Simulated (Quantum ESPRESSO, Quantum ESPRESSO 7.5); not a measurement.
## AlP/GaP(110) interfaces: a series in the in-plane cubic lattice constant

Wanted: a table for AlP/GaP(110) interfaces against the in-plane cubic lattice constant, and what can be fitted to it.

Method: plane-wave DFT, LDA, GBRV ultrasoft pseudopotentials, in Quantum ESPRESSO 7.5.

The structure was built from a prototype and need not be the compound's stable phase.

**1. Starting point**

Symmetry: Imm2, No. 44, orthorhombic system. Conventional cell: a = 3.770 Å, b = 3.867 Å, c = 5.332 Å, α = 90.00°, β = 90.00°, γ = 90.00°. Nearest to Al lie 4 P at 2.31 to 2.35 Å. Nearest to P lie 4 Al at 2.31 to 2.35 Å. Farther neighbours are not listed.

Set-up: Each bulk cell keeps the common in-plane lattice and relaxes along the normal and in its atoms; the superlattice is stacked from these relaxed cells and held, so that both halves are the crystals whose edges are computed. Edges are hung on the mean electrostatic potential over one period in the middle of each half. Fermi-Dirac smearing of 0.002 Ry; edges are taken by band count, which loses its meaning where this level closes a crystal's gap.

Members 5.366, 5.383, 5.4 and 5.417 took the same steps and show in the table alone.

**2. Relaxing cell and ions, 5.332 Å**

What the set-up leaves free in this member is relaxed.

m0.first.relax.in

```
&control
  prefix = 'm0.first.relax'
  outdir = './out'
  pseudo_dir = './pseudo'
  nstep = 70
  forc_conv_thr = 0.0004
  calculation = 'vc-relax'
/
&system
  ibrav = 0
  nat = 4
  ntyp = 2
  ecutwfc = 48
  ecutrho = 240
  occupations = 'smearing'
  smearing = 'fd'
  degauss = 0.002
/
&electrons
  conv_thr = 1e-09
  mixing_beta = 0.4
  electron_maxstep = 120
/
&ions
/
&cell
  cell_dofree = 'z'
  press_conv_thr = 0.4
/
ATOMIC_SPECIES
  Al  26.9815  al_lda_v1.uspp.F.UPF
  P   30.9738  p_lda_v1.5.uspp.F.UPF
CELL_PARAMETERS angstrom
  5.33200000000000 0.00000000000000 0.00000000000000
  0.00000000000000 3.77029335728667 0.00000000000000
  0.00000000000000 0.00000000000000 3.86718989656894
ATOMIC_POSITIONS crystal
  Al  0.000000000000 0.000000000000 0.000000000000
  P   0.250000000000 0.500000000000 0.000000000000
  Al  0.500000000000 0.500000000000 0.500000000000
  P   0.750000000000 0.000000000000 0.500000000000
K_POINTS automatic
  3 4 4 0 0 0
```

On the command line:

```console
$ OMP_NUM_THREADS=1 mpirun -n 4 pw.x -nk 2 -in m0.first.relax.in > m0.first.relax.out
```

The log of the run:

```text
Program PWSCF v.7.5 starts
[citation notice left out]

     Parallel version (MPI & OpenMP), running on       4 processor cores
     Number of MPI processes:                 4
     Threads/MPI process:                     1

     MPI processes distributed on     1 nodes
[...]
Current dimensions of program PWSCF are:
     Max number of different atomic species (ntypx) = 10
     Max number of k-points (npk) =  40000
     Max angular momentum in pseudopotentials (lmaxx) =  4
     Found identity + ( -0.5000 -0.5000 -0.5000) symmetry
     This is a supercell, fractional translations are disabled
     Message from routine setup:
     using ibrav=0 with symmetry is DISCOURAGED, use correct ibrav instead

     K-points division:     npool     =       2
     R & G space division:  proc/nbgrp/npool/nimage =       2
     Subspace diagonalization in iterative solution of the eigenvalue problem:
     a serial algorithm will be used

     Parallelization info
     --------------------
     sticks:   dense  smooth     PW     G-vecs:    dense   smooth      PW
     Min         687     551    164                16477    11803    1928
     Max         688     552    165                16478    11804    1929
     Sum        1375    1103    329                32955    23607    3857

     Using Slab Decomposition

     bravais-lattice index     =            0
     lattice parameter (alat)  =      10.0760  a.u.
     unit-cell volume          =     524.6351 (a.u.)^3
     number of atoms/cell      =            4
     number of atomic types    =            2
     number of electrons       =        16.00
     number of Kohn-Sham states=           12
     kinetic-energy cutoff     =      48.0000  Ry
     charge density cutoff     =     240.0000  Ry
     scf convergence threshold =      1.0E-09
     mixing beta               =       0.4000
     number of iterations used =            8  plain     mixing
     energy convergence thresh.=      1.0E-04
     force convergence thresh. =      4.0E-04
     press convergence thresh. =      4.0E-01
     Exchange-correlation=  SLA  PZ   NOGX NOGC
                           (   1   1   0   0   0   0   0)
     nstep                     =           70

     celldm(1)=  10.076020  celldm(2)=   0.000000  celldm(3)=   0.000000
     celldm(4)=   0.000000  celldm(5)=   0.000000  celldm(6)=   0.000000

     crystal axes: (cart. coord. in units of alat)
               a(1) = (   1.000000   0.000000   0.000000 )
               a(2) = (   0.000000   0.707107   0.000000 )
               a(3) = (   0.000000   0.000000   0.725279 )

     reciprocal axes: (cart. coord. in units 2 pi/alat)
               b(1) = (  1.000000  0.000000  0.000000 )
               b(2) = (  0.000000  1.414214  0.000000 )
               b(3) = (  0.000000  0.000000  1.378779 )

     PseudoPot. # 1 for Al read from file:
     ./pseudo/al_lda_v1.uspp.F.UPF
     Pseudo is Ultrasoft + core correction, Zval =  3.0
     Generated by new atomic code, or converted to UPF format
     Using radial grid of  893 points,  3 beta functions with:
                l(1) =   0
                l(2) =   1
                l(3) =   2
     Q(r) pseudized with  8 coefficients,  rinner =    0.900   0.900   0.900
                                                       0.900   0.900

     PseudoPot. # 2 for P  read from file:
     ./pseudo/p_lda_v1.5.uspp.F.UPF
     Pseudo is Ultrasoft + core correction, Zval =  5.0
     Generated by new atomic code, or converted to UPF format
     Using radial grid of  903 points,  6 beta functions with:
                l(1) =   0
                l(2) =   0
                l(3) =   1
                l(4) =   1
                l(5) =   2
                l(6) =   2
     Q(r) pseudized with  8 coefficients,  rinner =    1.300   1.300   1.300
                                                       1.300   1.300

     atomic species   valence    mass     pseudopotential
     Al                3.00    26.98150     Al( 1.00)
     P                 5.00    30.97380     P ( 1.00)

      4 Sym. Ops. (no inversion) found

   Cartesian axes

     site n.     atom                  positions (alat units)
         1        Al     tau(   1) = (   0.0000000   0.0000000   0.0000000  )
         2        P      tau(   2) = (   0.2500000   0.3535534   0.0000000  )
         3        Al     tau(   3) = (   0.5000000   0.3535534   0.3626397  )
         4        P      tau(   4) = (   0.7500000   0.0000000   0.3626397  )

     number of k points=    18  Fermi-Dirac smearing, width (Ry)=  0.0020
                       cart. coord. in units 2pi/alat
        k(    1) = (   0.0000000   0.0000000   0.0000000), wk =   0.0416667
        k(    2) = (   0.0000000   0.0000000   0.3446947), wk =   0.0833333
        k(    3) = (   0.0000000   0.0000000  -0.6893895), wk =   0.0416667
        k(    4) = (   0.0000000   0.3535534   0.0000000), wk =   0.0833333
        k(    5) = (   0.0000000   0.3535534   0.3446947), wk =   0.1666667
        k(    6) = (   0.0000000   0.3535534  -0.6893895), wk =   0.0833333
        k(    7) = (   0.0000000  -0.7071068   0.0000000), wk =   0.0416667
        k(    8) = (   0.0000000  -0.7071068   0.3446947), wk =   0.0833333
        k(    9) = (   0.0000000  -0.7071068  -0.6893895), wk =   0.0416667
        k(   10) = (   0.3333333   0.0000000   0.0000000), wk =   0.0833333
[...]
k(   18) = (   0.3333333  -0.7071068  -0.6893895), wk =   0.0833333

     Dense  grid:    32955 G-vectors     FFT dimensions: (  50,  36,  40)

     Smooth grid:    23607 G-vectors     FFT dimensions: (  45,  32,  36)

     Estimated max dynamical RAM per process >      44.01 MB

     Estimated total dynamical RAM >     167.99 MB

     Initial potential from superposition of free atoms

     starting charge      15.9953, renormalised to      16.0000
     Starting wfcs are   16 randomized atomic wfcs

     total cpu time spent up to now is        0.6 secs

     per-process dynamical memory:    22.6 Mb

     Self-consistent Calculation

     iteration #  1     ecut=    48.00 Ry     beta= 0.40
     Davidson diagonalization with overlap
     ethr =  1.00E-02,  avg # of iterations =  3.3

     total cpu time spent up to now is        0.9 secs

     total energy              =     -44.56549004 Ry
     estimated scf accuracy    <       0.19357983 Ry

     iteration #  2     ecut=    48.00 Ry     beta= 0.40
[...]
total energy              =     -44.57674442 Ry
     estimated scf accuracy    <       0.02796109 Ry

[...]
Diagonalizing with lowered threshold

     Davidson diagonalization with overlap
     ethr =  4.94E-08,  avg # of iterations =  5.3

     negative rho (up, down):  5.272E-07 0.000E+00

     total cpu time spent up to now is        7.1 secs

     total energy              =     -44.57946379 Ry
     estimated scf accuracy    <       0.00001071 Ry

[...]
iteration #  8     ecut=    48.00 Ry     beta= 0.40
[...]
negative rho (up, down):  1.024E-06 0.000E+00

[...]
End of self-consistent calculation

[...]
the Fermi energy is     5.9249 ev

!    total energy              =     -44.57946442 Ry
     estimated scf accuracy    <          9.8E-13 Ry
     smearing contrib. (-TS)   =      -0.00000000 Ry
     internal energy E=F+TS    =     -44.57946442 Ry

     The total energy is F=E-TS. E is the sum of the following terms:
     one-electron contribution =       7.67024471 Ry
     hartree contribution      =       3.57904746 Ry
     xc contribution           =     -20.45131124 Ry
     ewald contribution        =     -35.37744534 Ry

     convergence has been achieved in   8 iterations

     negative rho (up, down):  1.024E-06 0.000E+00

     Forces acting on atoms (cartesian axes, Ry/au):

     atom    1 type  1   force =    -0.00188627    0.00000000    0.00000000
     atom    2 type  2   force =     0.00188617    0.00000000    0.00000000
     atom    3 type  1   force =    -0.00188624    0.00000000    0.00000000
     atom    4 type  2   force =     0.00188634    0.00000000    0.00000000

     Total force =     0.003773     Total SCF correction =     0.000001

     Computing stress (Cartesian axis) and pressure

     negative rho (up, down):  1.024E-06 0.000E+00
          total   stress  (Ry/bohr**3)                   (kbar)     P=       27.21
   0.00018066   0.00000000   0.00000000           26.58        0.00        0.00
   0.00000000   0.00032426   0.00000000            0.00       47.70        0.00
   0.00000000   0.00000000   0.00005001            0.00        0.00        7.36

     Energy error            =      2.2E-04 Ry
     Gradient error          =      1.9E-03 Ry/Bohr
     Cell gradient error     =      7.4E+00 kbar

     number of scf cycles    =   3
     number of bfgs steps    =   2

     enthalpy           old  =     -44.5792409874 Ry
     enthalpy           new  =     -44.5794644156 Ry

     CASE: enthalpy          _new < enthalpy          _old

     new trust radius        =       0.0148713566 bohr
     new conv_thr            =            2.2E-11 Ry

     new unit-cell volume =    528.15315 a.u.^3 (    78.26422 Ang^3 )
     density =      2.45929 g/cm^3

CELL_PARAMETERS (angstrom)
   5.332000000   0.000000000   0.000000000
   0.000000000   3.770293357   0.000000000
   0.000000000   0.000000000   3.893121789

ATOMIC_POSITIONS (crystal)
Al              -0.0028558126        0.0000000000        0.0000000000
P                0.2528558653        0.5000000000        0.0000000000
Al               0.4971441779        0.5000000000        0.5000000000
P                0.7528557693        0.0000000000        0.5000000000

[...]
NEW-OLD atomic charge density approx. for the potential
     New effective cutoffs (rho, wfc):  239.92   47.97

     total cpu time spent up to now is        9.6 secs

     per-process dynamical memory:    50.4 Mb

[...]
!    total energy              =     -44.57955137 Ry
[...]
Total force =     0.001560     Total SCF correction =     0.000000
[...]
number of bfgs steps    =   3
[...]
new trust radius        =       0.0053450630 bohr
[...]
!    total energy              =     -44.57956208 Ry
[...]
Total force =     0.001313     Total SCF correction =     0.000002
[...]
number of bfgs steps    =   4
[...]
new trust radius        =       0.0036933031 bohr
[...]
!    total energy              =     -44.57956591 Ry
[...]
Total force =     0.000244     Total SCF correction =     0.000002
[...]
Self-consistent Calculation

     iteration #  1     ecut=    48.00 Ry     beta= 0.40
     Davidson diagonalization with overlap
     c_bands:  1 eigenvalues not converged
     c_bands:  1 eigenvalues not converged
     c_bands:  1 eigenvalues not converged
     c_bands:  1 eigenvalues not converged
     c_bands:  2 eigenvalues not converged
     ethr =  1.00E-06,  avg # of iterations = 18.2

     total cpu time spent up to now is       19.4 secs

     total energy              =     -44.56772446 Ry
     estimated scf accuracy    <       0.19880176 Ry

[...]
iteration # 11     ecut=    48.00 Ry     beta= 0.40
[...]
negative rho (up, down):  4.494E-07 0.000E+00

[...]
End of self-consistent calculation

          k = 0.0000 0.0000 0.0000 (  2953 PWs)   bands (ev):

    -6.5560  -4.0022  -0.2284   2.6933   3.1241   5.0371   5.2504   5.3348
     6.4375   7.4680   8.5014   9.4934

          k = 0.0000 0.0000 0.3417 (  2972 PWs)   bands (ev):

    -6.1051  -4.0935   0.0222   1.5067   2.8778   3.4923   4.1105   5.1495
     7.5872   9.6754   9.7704   9.9759

          k = 0.0000 0.0000-0.6835 (  2976 PWs)   bands (ev):

    -4.9678  -4.9678   0.7185   0.7185   2.2233   2.2233   4.3938   4.3938
     8.9557   8.9557  11.4578  11.4924

          k = 0.0000 0.3536 0.0000 (  2974 PWs)   bands (ev):

    -6.0663  -4.0132   0.0767   1.6308   3.0423   3.1024   4.2272   4.8830
     7.1623   9.1957   9.8742   9.9602

          k = 0.0000 0.3536 0.3417 (  2977 PWs)   bands (ev):

    -5.6321  -3.9780   0.1261   1.8326   2.2071   2.2188   3.8557   3.8816
     7.9469   9.1830   9.3341  10.9609

          k = 0.0000 0.3536-0.6835 (  2972 PWs)   bands (ev):

    -4.5870  -4.5870   0.4568   0.4568   2.5817   2.5817   3.1010   3.1010
     8.1347   8.1347   9.1111   9.1111

[...]
the Fermi energy is     5.8817 ev

!    total energy              =     -44.57956635 Ry
     estimated scf accuracy    <          7.8E-12 Ry
     smearing contrib. (-TS)   =      -0.00000000 Ry
     internal energy E=F+TS    =     -44.57956635 Ry

     The total energy is F=E-TS. E is the sum of the following terms:
     one-electron contribution =       7.58537109 Ry
     hartree contribution      =       3.59186208 Ry
     xc contribution           =     -20.43842652 Ry
     ewald contribution        =     -35.31837301 Ry

     convergence has been achieved in  11 iterations

     negative rho (up, down):  4.494E-07 0.000E+00

     Forces acting on atoms (cartesian axes, Ry/au):

     atom    1 type  1   force =     0.00012210    0.00000000    0.00000000
     atom    2 type  2   force =    -0.00012210    0.00000000    0.00000000
     atom    3 type  1   force =     0.00012210    0.00000000    0.00000000
     atom    4 type  2   force =    -0.00012210    0.00000000    0.00000000

     Total force =     0.000244     Total SCF correction =     0.000000

     Computing stress (Cartesian axis) and pressure

     negative rho (up, down):  4.494E-07 0.000E+00
          total   stress  (Ry/bohr**3)                   (kbar)     P=       21.75
   0.00015000   0.00000000   0.00000000           22.07        0.00        0.00
   0.00000000   0.00029293   0.00000000            0.00       43.09        0.00
   0.00000000   0.00000000   0.00000058            0.00        0.00        0.08

[...]
=------------------------------------------------------------------------------=
   JOB DONE.
=------------------------------------------------------------------------------=
```

Elapsed: 23 s, on 4 MPI ranks of Arm Neoverse V1, shared host; peak memory 0.33 GiB; 93 s of CPU time.

The steps of the relaxation:

| step | energy less that of the first step (eV) | largest force (eV/Å) | volume (Å³) |
| --- | --- | --- | --- |
| 1 | 0.0000 | 0.2515 | 77.74 |
| 2 | -0.0045 | 0.1478 | 77.83 |
| 3 | -0.0076 | 0.0485 | 78.01 |
| 4 | -0.0088 | 0.0201 | 78.26 |
| 5 | -0.0089 | 0.0169 | 78.36 |
| 6 | -0.0090 | 0.0031 | 78.42 |
| 7 | -0.0090 | 0.0031 | 78.42 |

| cell as run | before | after | change |
| --- | --- | --- | --- |
| a (Å) | 5.332 | 5.332 | +0.0 % |
| b (Å) | 3.770 | 3.770 | -0.0 % |
| c (Å) | 3.867 | 3.901 | +0.9 % |
| volume (Å³/atom) | 19.44 | 19.60 | +0.9 % |

The atoms that moved most (Å, as changes of fractional coordinates times the final cell):

| atom | dx | dy | dz | length |
| --- | --- | --- | --- | --- |
| P2 | 0.015 | 0.000 | 0.000 | 0.015 |
| Al3 | -0.015 | 0.000 | 0.000 | 0.015 |
| Al1 | -0.015 | 0.000 | 0.000 | 0.015 |
| P4 | 0.015 | 0.000 | 0.000 | 0.015 |

The relaxed structure:

```xyz
4
Lattice="5.3320 0.0000 0.0000 0.0000 3.7703 0.0000 0.0000 0.0000 3.9008" Properties=species:S:1:pos:R:3 pbc="T T T"
Al   -0.0153    0.0000    0.0000
P     1.3483    1.8851    0.0000
Al    2.6507    1.8851    1.9504
P     4.0143    0.0000    1.9504
```

 The last row is no step: it is a fresh SCF in the final cell with a new plane-wave basis, -0 meV from the row before.

Read from the output:

```
free energy  : -606.5359 eV
Fermi energy : 5.882 eV
```

[end of part 1 of 10]

[Logs are printed without paths, hosts, clocks, repeated set-up lines and the standing remarks that a program may print on its own settings, such as how far it seeks lower states.]

[Hosts, paths, dates, database ids (printed as entryN), source tags and the programs' standing remarks are cut or masked in the printed files.]

[Maps of the electrostatic potential energy from the unnamed code leave out the sawtooth potential of an applied field or a dipole correction, so their vacuum need not be flat; planar profiles and work functions include it.]
